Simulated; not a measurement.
## 1T-ZrS2 monolayer in a perpendicular field

What dipole does a perpendicular field induce in the 1T-ZrS2 monolayer, and does the gap follow? A positive field points along +c.

Main program and level: unnamed code; plane-wave DFT, PBE-D3(BJ), built-in PAW (set soft_1); PAW set soft_1.

### Step 1. The starting structure

The cell holds 3 atoms: 2 S and 1 Zr. Its edges and angles: a = 3.680 Å, b = 3.680 Å, c = 37.351 Å, α = 90.0°, β = 90.0°, γ = 120.0°. Vacuum lies along c.

### Step 2. Relaxing the slab

The starting cell is a guess, so the in-plane lattice and the atoms are relaxed first, with the slab cut off from its images along the normal.

Input file input.yaml:

```yaml
crystal:
  lattice:
    - [3.68, 0.0, 0.0]
    - [-1.84, 3.1869734859, 0.0]
    - [0.0, 0.0, 37.3508041319]
  atoms:
    - { symbol: S, position: [0.6666666667, 0.3333333333, 0.4578214686] }
    - { symbol: Zr, position: [0.0, 0.0, 0.5] }
    - { symbol: S, position: [0.3333333333, 0.6666666667, 0.5421785314] }
  periodic: [true, true, false]
kpoints:
  mp_grid: { grid: [12, 12, 1] }
hamiltonian:
  xc: pbe
  dispersion: d3bj
  pseudopotentials: { kind: paw, paw: { folder: soft_1 } }
scf:
  occupations: { method: fermi_dirac, width: 0.05 }
  convergence: { dr2_threshold: 1.0e-09 }
relax:
  f_tol: 0.004
  max_steps: 90
  cell: {}
output:
  write_potential: true
  write_density: true
  volumetric_format: npy
```

Started as:

```
$ dft run input.yaml --threads 2 --pin off --max-ram 3072MiB --backend cpu --events-out ev --progress --plain --runs-dir out
```

Numbers of over 12 decimals in the logs are rounded to 6 here.

What it wrote:

```text
Warning: relax.cell: scf.convergence.dr2_threshold = 1e-9 eV is looser than the 1.73466907448e-10 eV advised for a relaxation that steers and ends on the stress (1e-10 eV for each atom of the cell: 3, times the square of relax.cell.stress_2d_tol = 0.05 N/m over 13.2 Å (the atoms' height at the walk's start and 5 Å past either face), 3.802e-2 GPa, over a crystal's default 0.05). What an SCF threshold leaves in a stress goes as its square root, and in the free energy as the threshold itself, and one threshold admits the most on a small cell: [figures from the program's tests cut] Set scf.convergence.dr2_threshold to 1.73466907448e-10 eV or tighter. [rest of the remark cut]
Engine: dft, aarch64-unknown-linux-gnu
Pseudopotentials: kind: paw
Pseudopotential: S, paw, valence charge 6, recommended cutoff 420 eV (normal), soft_1/S.paw
Pseudopotential: Zr, paw, valence charge 12, recommended cutoff 420 eV (normal), soft_1/Zr.paw
Functional definition: PBE
  parameter kappa = 0.804
  parameter beta = 0.066725
  exchange = pbe_x(kappa = kappa, mu = beta*pi^2/3)
  correlation = pbe_c(beta = beta)
Crystal: 3 atoms, lattice volume = 438.053 Å³
Basis set: ecut = 420 eV, 8561 PW (Γ), exchange–correlation on 50×50×500 points (8 copies of the dense FFT grid, shifted against one another)
Bands: 16, of which v1, the nominal top of the filled ones, is band 12 counted from 1 (11 counted from 0)
Symmetry: 12 space group operations
Space group: P-3m1 (ITA 164), of the structure as read, at distance tolerance 7.6e-5 Å
k-points: 19 of 144
Non-local potential: S, projectors of the file, l = 0: 2, l = 1: 2, l = 2: 1
Non-local potential: Zr, projectors of the file, l = 0: 3, l = 1: 2, l = 2: 2, l = 3: 1
PAW form: soft (Blöchl's): semilocal exchange-correlation on the pseudo side does not see the compensation charge
PAW one-centre angular grid: S, 110 points (default); XC on 64 Gauss nodes
PAW one-centre angular grid: Zr, 590 points (default); XC on 64 Gauss nodes
Initial density: superposition of atomic densities (neutral atoms: chi_scale 0, normalization atom)
Initial wavefunctions: pseudopotential atomic-orbital guess
Functional: x = pbe(κ = 0.804, μ = 0.219515), c = pbe(β = 0.066725)
SCF iter   1: F=—  HF=-5994.068073 eV  |F-HF|=—  |Δ(HF+E_count)|=         —  Δρ=2.02e-2  dr2=3.17e0  ethr=3.10e-3  ⟨swp⟩=16.5  Hψ=3135  notcnv=0
preconditioner: auto → Resta (q_TF=auto, 1.681 Å⁻¹)  ε∞=1.7  [insulator: Δε(μ)=1.760 eV  Ē_g=8.261 eV  σ=0.050 eV  W_gap=1.00  n_scr=18 (ndim 8)  ℏωp=7.1 eV  f_vac=0.800  D(μ)=0.00/eV (n_scr^D=0)  ε∞_Penn≈1.7  vacuum switching on, ρ_ref=4.9e-3 e/Å³]
SCF iter   2: F=—  HF=-5993.403133 eV  |F-HF|=—  |Δ(HF+E_count)|=   6.65e-1  Δρ=1.07e-2  dr2=1.30e0  ethr=3.10e-3  ⟨swp⟩=5.2  Hψ=1027  notcnv=0
SCF iter   3: F=—  HF=-5993.229949 eV  |F-HF|=—  |Δ(HF+E_count)|=   1.73e-1  Δρ=5.63e-3  dr2=1.92e-1  ethr=3.10e-3  ⟨swp⟩=4.3  Hψ=741  notcnv=0
SCF iter   4: F=—  HF=-5993.209709 eV  |F-HF|=—  |Δ(HF+E_count)|=   2.02e-2  Δρ=2.46e-3  dr2=2.52e-2  ethr=8.01e-4  ⟨swp⟩=2.1  Hψ=545  notcnv=0
SCF iter   5: F=—  HF=-5993.212079 eV  |F-HF|=—  |Δ(HF+E_count)|=   2.37e-3  Δρ=5.65e-4  dr2=1.36e-3  ethr=1.05e-4  ⟨swp⟩=3.1  Hψ=648  notcnv=0
SCF iter   6: F=—  HF=-5993.212144 eV  |F-HF|=—  |Δ(HF+E_count)|=   6.43e-5  Δρ=1.06e-4  dr2=8.74e-5  ethr=5.66e-6  ⟨swp⟩=3.1  Hψ=604  notcnv=0
SCF iter   7: F=—  HF=-5993.212107 eV  |F-HF|=—  |Δ(HF+E_count)|=   3.70e-5  Δρ=2.27e-5  dr2=2.83e-6  ethr=3.64e-7  ⟨swp⟩=3.2  Hψ=598  notcnv=0
SCF iter   8: F=—  HF=-5993.212108 eV  |F-HF|=—  |Δ(HF+E_count)|=   1.35e-6  Δρ=9.06e-6  dr2=4.18e-7  ethr=1.18e-8  ⟨swp⟩=3.3  Hψ=697  notcnv=0
SCF iter   9: F=—  HF=-5993.212077 eV  |F-HF|=—  |Δ(HF+E_count)|=   3.07e-5  Δρ=2.06e-6  dr2=2.05e-8  ethr=1.74e-9  ⟨swp⟩=2.9  Hψ=515  notcnv=0
SCF iter  10: F=-5993.212077 eV  HF=-5993.212077 eV  |F-HF|=1.30e-10  |Δ(HF+E_count)|=   2.56e-9  Δρ=3.56e-7  dr2=5.80e-10  ethr=4.17e-12  ⟨swp⟩=11.4  Hψ=2953  notcnv=0
SCF 1 converged in 10 iterations: F = -5993.212077 eV  dr2 = 5.80e-10
  greatest PAW one-centre occupation: 0.996 electrons in one spin orbital (limit 2), on the Zr atom at site 1 (counted from 0), in its partial waves of l = 0
relax step   1: F+E_penalty+E_count = -5993.21207732 eV  Δ(F+E_penalty+E_count) = +0.000e0 eV  max|allowed force component| = 1.356e0 eV/Å  Δτ_max = 0.0000 Å  P = -3.593 N/m  Ω = 438.053 Å³  fix = [c, alpha, beta]  reactions: c +0.000 N/m  (10 SCF iters, accepted)
Crystal: 3 atoms, lattice volume = 434.459 Å³
Basis set: ecut = 420 eV, 8441 PW (Γ), exchange–correlation on 50×50×500 points (8 copies of the dense FFT grid, shifted against one another)
Initial density: handed on by an earlier stage of this run
Initial wavefunctions: those handed on with the density
iter 1 solved again at ethr=1.17e-3 eV; its pass at ethr=3.10e-3 eV (dr2=2.80e-1 eV) is discarded
SCF iter   1: F=—  HF=-5993.413815 eV  |F-HF|=—  |Δ(HF+E_count)|=         —  Δρ=4.48e-3  dr2=3.37e-1  ethr=1.17e-3  ⟨swp⟩=2.0  Hψ=3403  notcnv=0
preconditioner: auto → Resta (q_TF=auto, 1.684 Å⁻¹)  ε∞=1.8  [insulator: Δε(μ)=1.262 eV  Ē_g=7.770 eV  σ=0.050 eV  W_gap=1.00  n_scr=20 (ndim 8)  ℏωp=7.1 eV  f_vac=0.820  D(μ)=0.00/eV (n_scr^D=0)  ε∞_Penn≈1.8  vacuum switching on, ρ_ref=4.4e-3 e/Å³]
SCF iter   2: F=—  HF=-5993.362106 eV  |F-HF|=—  |Δ(HF+E_count)|=   5.17e-2  Δρ=2.94e-3  dr2=9.80e-2  ethr=1.17e-3  ⟨swp⟩=3.6  Hψ=643  notcnv=0
SCF iter   3: F=—  HF=-5993.340969 eV  |F-HF|=—  |Δ(HF+E_count)|=   2.11e-2  Δρ=8.99e-4  dr2=3.37e-3  ethr=4.08e-4  ⟨swp⟩=4.4  Hψ=790  notcnv=0
SCF iter   4: F=—  HF=-5993.340780 eV  |F-HF|=—  |Δ(HF+E_count)|=   1.89e-4  Δρ=2.95e-4  dr2=3.25e-4  ethr=1.40e-5  ⟨swp⟩=3.4  Hψ=666  notcnv=0
SCF iter   5: F=—  HF=-5993.340780 eV  |F-HF|=—  |Δ(HF+E_count)|=   1.97e-7  Δρ=6.23e-5  dr2=2.37e-5  ethr=1.35e-6  ⟨swp⟩=3.3  Hψ=629  notcnv=0
SCF iter   6: F=—  HF=-5993.340816 eV  |F-HF|=—  |Δ(HF+E_count)|=   3.61e-5  Δρ=1.36e-5  dr2=9.54e-7  ethr=9.86e-8  ⟨swp⟩=3.7  Hψ=721  notcnv=0
SCF iter   7: F=—  HF=-5993.340788 eV  |F-HF|=—  |Δ(HF+E_count)|=   2.87e-5  Δρ=2.98e-6  dr2=3.84e-8  ethr=3.98e-9  ⟨swp⟩=3.6  Hψ=679  notcnv=0
SCF iter   8: F=—  HF=-5993.340788 eV  |F-HF|=—  |Δ(HF+E_count)|=   2.41e-8  Δρ=3.67e-7  dr2=1.03e-9  ethr=1.60e-10  ⟨swp⟩=3.1  Hψ=558  notcnv=0
SCF iter   9: F=-5993.340788 eV  HF=-5993.340788 eV  |F-HF|=7.37e-11  |Δ(HF+E_count)|=  3.25e-10  Δρ=7.29e-8  dr2=4.20e-11  ethr=4.17e-12  ⟨swp⟩=12.4  Hψ=2476  notcnv=0
SCF 2 converged in 9 iterations: F = -5993.340788 eV  dr2 = 4.20e-11
  greatest PAW one-centre occupation: 0.997 electrons in one spin orbital (limit 2), on the Zr atom at site 1 (counted from 0), in its partial waves of l = 0
relax step   2: F+E_penalty+E_count = -5993.34078761 eV  Δ(F+E_penalty+E_count) = -1.287e-1 eV  max|allowed force component| = 8.182e-1 eV/Å  Δτ_max = 0.1950 Å  P = +1.663 N/m  Ω = 434.459 Å³  energy of the carried Pulay correction = +2.903e-5 eV  fix = [c, alpha, beta]  reactions: c +0.000 N/m  (9 SCF iters, accepted)
Crystal: 3 atoms, lattice volume = 433.833 Å³
Basis set: ecut = 420 eV, 8417 PW (Γ), exchange–correlation on 50×50×500 points (8 copies of the dense FFT grid, shifted against one another)
iter 1 solved again at ethr=2.42e-4 eV; its pass at ethr=3.10e-3 eV (dr2=5.80e-2 eV) is discarded
SCF iter   1: F=—  HF=-5993.409219 eV  |F-HF|=—  |Δ(HF+E_count)|=         —  Δρ=1.80e-3  dr2=5.44e-2  ethr=2.42e-4  ⟨swp⟩=2.3  Hψ=3026  notcnv=0
preconditioner: auto → Resta (q_TF=auto, 1.684 Å⁻¹)  ε∞=1.8  [insulator: Δε(μ)=1.196 eV  Ē_g=7.796 eV  σ=0.050 eV  W_gap=1.00  n_scr=20 (ndim 8)  ℏωp=7.1 eV  f_vac=0.813  D(μ)=0.00/eV (n_scr^D=0)  ε∞_Penn≈1.8  vacuum switching on, ρ_ref=4.4e-3 e/Å³]
SCF iter   2: F=—  HF=-5993.402435 eV  |F-HF|=—  |Δ(HF+E_count)|=   6.78e-3  Δρ=1.30e-3  dr2=2.22e-2  ethr=2.27e-4  ⟨swp⟩=3.8  Hψ=666  notcnv=0
SCF iter   3: F=—  HF=-5993.398266 eV  |F-HF|=—  |Δ(HF+E_count)|=   4.17e-3  Δρ=3.83e-4  dr2=6.31e-4  ethr=9.24e-5  ⟨swp⟩=3.1  Hψ=608  notcnv=0
SCF iter   4: F=—  HF=-5993.398201 eV  |F-HF|=—  |Δ(HF+E_count)|=   6.47e-5  Δρ=1.17e-4  dr2=4.63e-5  ethr=2.63e-6  ⟨swp⟩=3.5  Hψ=673  notcnv=0
SCF iter   5: F=—  HF=-5993.398214 eV  |F-HF|=—  |Δ(HF+E_count)|=   1.29e-5  Δρ=2.77e-5  dr2=2.85e-6  ethr=1.93e-7  ⟨swp⟩=2.3  Hψ=495  notcnv=0
SCF iter   6: F=—  HF=-5993.398216 eV  |F-HF|=—  |Δ(HF+E_count)|=   1.38e-6  Δρ=5.68e-6  dr2=1.64e-7  ethr=1.19e-8  ⟨swp⟩=3.1  Hψ=639  notcnv=0
SCF iter   7: F=—  HF=-5993.398189 eV  |F-HF|=—  |Δ(HF+E_count)|=   2.71e-5  Δρ=1.01e-6  dr2=3.27e-9  ethr=6.84e-10  ⟨swp⟩=3.4  Hψ=634  notcnv=0
SCF iter   8: F=—  HF=-5993.398189 eV  |F-HF|=—  |Δ(HF+E_count)|=  1.02e-10  Δρ=4.27e-7  dr2=1.01e-9  ethr=4.17e-12  ⟨swp⟩=13.0  Hψ=2691  notcnv=0
SCF iter   9: F=-5993.398189 eV  HF=-5993.398189 eV  |F-HF|=4.82e-11  |Δ(HF+E_count)|=  1.97e-10  Δρ=1.13e-7  dr2=6.08e-11  ethr=4.17e-12  ⟨swp⟩=10.1  Hψ=2002  notcnv=0
SCF 3 converged in 9 iterations: F = -5993.398189 eV  dr2 = 6.08e-11
relax step   3: F+E_penalty+E_count = -5993.39818851 eV  Δ(F+E_penalty+E_count) = -5.740e-2 eV  max|allowed force component| = 5.567e-2 eV/Å  Δτ_max = 0.0769 Å  P = -0.477 N/m  Ω = 433.833 Å³  energy of the carried Pulay correction = +3.412e-5 eV  fix = [c, alpha, beta]  reactions: c -0.000 N/m  (9 SCF iters, accepted)
[...]
relax step   4: F+E_penalty+E_count = -5993.39932109 eV  Δ(F+E_penalty+E_count) = -1.133e-3 eV  max|allowed force component| = 5.817e-3 eV/Å  Δτ_max = 0.0002 Å  P = -0.131 N/m  Ω = 431.663 Å³  energy of the carried Pulay correction = +5.179e-5 eV  fix = [c, alpha, beta]  reactions: c -0.000 N/m  (6 SCF iters, accepted)
[...]
relax step   5: F+E_penalty+E_count = -5993.39944076 eV  Δ(F+E_penalty+E_count) = -1.197e-4 eV  max|allowed force component| = 8.559e-4 eV/Å  Δτ_max = 0.0016 Å  P = +0.002 N/m  Ω = 430.571 Å³  energy of the carried Pulay correction = +6.072e-5 eV  fix = [c, alpha, beta]  reactions: c +0.000 N/m  (6 SCF iters, accepted)
Initial wavefunctions: pseudopotential atomic-orbital guess (no wavefunctions were taken with the density)
iter 1 solved again at ethr=4.54e-7 eV; its pass at ethr=3.10e-3 eV (dr2=1.09e-4 eV) is discarded
SCF iter   1: F=—  HF=-5993.399388 eV  |F-HF|=—  |Δ(HF+E_count)|=         —  Δρ=4.77e-6  dr2=2.43e-8  ethr=4.54e-7  ⟨swp⟩=6.0  Hψ=4602  notcnv=0
eigensolver tolerance schedule: the retry pair's looser diagonalisation over-reported the residual by 4488.65 of it (diagonalisation noise at 1.92 of the residual, at the tolerance the schedule requests for it); recorded, not acted on — ethr = c·dr2/N_el stays at c = 1.0e-1
preconditioner: auto → Resta (q_TF=auto, 1.686 Å⁻¹)  ε∞=1.8  [insulator: Δε(μ)=1.104 eV  Ē_g=7.766 eV  σ=0.050 eV  W_gap=1.00  n_scr=20 (ndim 8)  ℏωp=7.2 eV  f_vac=0.814  D(μ)=0.00/eV (n_scr^D=0)  ε∞_Penn≈1.8  vacuum switching on, ρ_ref=4.4e-3 e/Å³]
SCF iter   2: F=—  HF=-5993.399374 eV  |F-HF|=—  |Δ(HF+E_count)|=   1.39e-5  Δρ=2.59e-6  dr2=2.10e-8  ethr=1.01e-10  ⟨swp⟩=5.8  Hψ=1107  notcnv=0
SCF iter   3: F=—  HF=-5993.399374 eV  |F-HF|=—  |Δ(HF+E_count)|=   1.42e-9  Δρ=1.72e-6  dr2=1.91e-9  ethr=8.73e-11  ⟨swp⟩=2.2  Hψ=424  notcnv=0
SCF iter   4: F=-5993.399374 eV  HF=-5993.399374 eV  |F-HF|=7.42e-10  |Δ(HF+E_count)|=   4.69e-9  Δρ=6.26e-7  dr2=3.04e-10  ethr=4.17e-12  ⟨swp⟩=18.2  Hψ=2969  notcnv=0
SCF 6 converged in 4 iterations: F = -5993.399374 eV  dr2 = 3.04e-10
relax step   6: F+E_penalty+E_count = -5993.39937364 eV  Δ(F+E_penalty+E_count) = +6.712e-5 eV  max|allowed force component| = 8.888e-4 eV/Å  Δτ_max = 0.0000 Å  P = +0.002 N/m  Ω = 430.571 Å³  fix = [c, alpha, beta]  reactions: c +0.000 N/m  stress off target by 2.06e-3 N/m on what of the cell is left free  SCF on the basis re-selected at this cell (its energy is not comparable with the rows above)  (4 SCF iters)
basis re-selected at this cell: Δ(F+E_penalty+E_count) = +6.712e-5 eV, ΔP = +0.001 N/m vs the last step (what re-selecting the basis moved, of the pressure what is left beyond the Pulay correction that the steps carried, after the strain that the cell walked since its last selection, with what the two solves' SCF thresholds leave and, on support functions, any second-order correction that the steps lacked; it is no m [...]
SCF converged after 4 iterations
Free energy (F): -5993.399374 eV
Harris-Foulkes:  -5993.399374 eV  (|F-HF|=7.42e-10)
Internal energy: -5993.399373 eV  (E = F + TS)
E sigma→0 (E₀):  -5993.399373 eV
Entropy (-TS):   -0.000001 eV (-0.000 meV/atom)
Fermi energy:    -5.874565 eV
--- Per-component energies (eV) ---
  E_band       = -485.140267
  E_kinetic    = 526.803555
  E_local      = -37108.462284  (includes V_loc(G=0)·N_el)
  E_nonlocal   = 141.551650
  E_hartree    = 18208.393963
  E_xc         = -333.186844
  E_vxc        = -348.916303  (∫ρ·V_xc dr)
  E_paw        = -4180.362202  (= ΣΔE_a)
  E_vpaw       = -112.904639  (= ΣTr[D̂ρ^β])
  E_aug_tail   = -0.000024  (compensation charges beyond the density's cutoff)
  E_ewald      = 16752.599424
  E_disp       = -0.736610  (pairwise vdW)
  E_smearing   = -0.000001  (= −TS)
  E_closure    = 0.000000  (closes the sum)
  Σ components = -5993.399374   (vs F -5993.399374, Δ=0.00e0)
--- Forces (eV/Å), atoms counted from 1 ---
  atom   1  S      0.00000000     0.00000000    -0.00088882
  atom   2  Zr     0.00000000     0.00000000     0.00000000
  atom   3  S      0.00000000    -0.00000000     0.00088882
  max |Σ_I F_I| component: 1.08e-19 eV/Å
--- 2D stress c σ (N/m, compression-positive) ---
        0.002057       0.000000       0.000000
        0.000000       0.002057       0.000000
        0.000000       0.000000       0.000000
  P = ½ c Tr σ = 0.0021 N/m
--- Band table (eV; the first three rows and the last of 19) ---
  k-point 0: bands = [... 8 lower, -9.0189, -7.2872, -6.4031, -6.4031, -4.7210, -4.7210, -3.8300, -1.1784]
  k-point 1: bands = [... 8 lower, -8.9759, -7.1153, -6.8755, -6.6085, -4.6525, -4.4703, -3.7290, -1.5370]
  k-point 2: bands = [... 8 lower, -8.8712, -7.8112, -6.9769, -6.8637, -4.7212, -3.9829, -3.4651, -1.9140]
  k-point 18: bands = [... 8 lower, -9.5152, -8.2462, -8.2462, -7.9886, -3.9622, -3.2337, -3.2337, -1.0531]
  the weakly bound empty levels are not read free of the cell's end (no_gap_told)
--- Relaxed structure (5 steps of the walk, 5 accepted, 1 SCFs on fresh bases) ---
  F+E_penalty+E_count = -5993.39937364 eV   max|allowed force component| = 8.888e-4 eV/Å   (the final SCF, on the basis selected at the relaxed cell)
  cell:  # Å, volume = 430.5710 Å³
    - [3.648439, 0, 0]
    - [-1.824220, 3.159641, 0]
    - [0, 0, 37.3508041319]
  atoms:
    - { symbol: S, position: [0.666667, 0.333333, 0.460944] }
    - { symbol: Zr, position: [0, 0, 0.500000] }
    - { symbol: S, position: [0.333333, 0.666667, 0.539056] }
```

It took 27 s on 2 threads of Arm Neoverse V1, shared host; peak memory 0.61 GiB.

Step by step:

```csv
step,energy less that of the first step (eV),largest force component (eV/Å),volume (Å³)
1,0.0000,1.3559,438.05
2,-0.1287,0.8182,434.46
3,-0.1861,0.0557,433.83
4,-0.1872,0.0058,431.66
5,-0.1874,0.0009,430.57
6*,-0.1873,0.0009,430.57
```

Relaxation steps marked * repeat the geometry before them on a plane-wave basis chosen anew for their cell, so energy and pressure can jump there.

Forces are held to the 12 operations that the run works with; a distortion that breaks them can't arise in this run.

```csv
cell as run,before,after,change
a (Å),3.680,3.648,-0.9 %
b (Å),3.680,3.648,-0.9 %
```

The atoms that moved most (Å, along periodic axes as changes of fractional coordinates times the final cell, across vacuum about the mean position):

```csv
atom,dx,dy,dz,length
S1,0.000,0.000,0.117,0.117
S3,0.000,0.000,-0.117,0.117
```

Final coordinates:

```xyz
3
Lattice="3.6484 0.0000 0.0000 -1.8242 3.1596 0.0000 0.0000 0.0000 37.3508" Properties=species:S:1:pos:R:3
S     1.8242    1.0532   17.2166
Zr    0.0000    0.0000   18.6754
S     0.0000    2.1064   20.1342
```

The lattice constant a goes from 3.680 to 3.648 Å.

(Part 1 of 2 ends here.)

[Logs are printed without paths, hosts, clocks, repeated set-up lines and the standing remarks that a program may print on its own settings, such as how far it seeks lower states.]

[Hosts, paths, dates, database ids (printed as entryN), source tags and the programs' standing remarks are cut or masked in the printed files.]

[Maps of the electrostatic potential energy from the program leave out the sawtooth potential of an applied field or a dipole correction, so their vacuum need not be flat; planar profiles and work functions include it.]
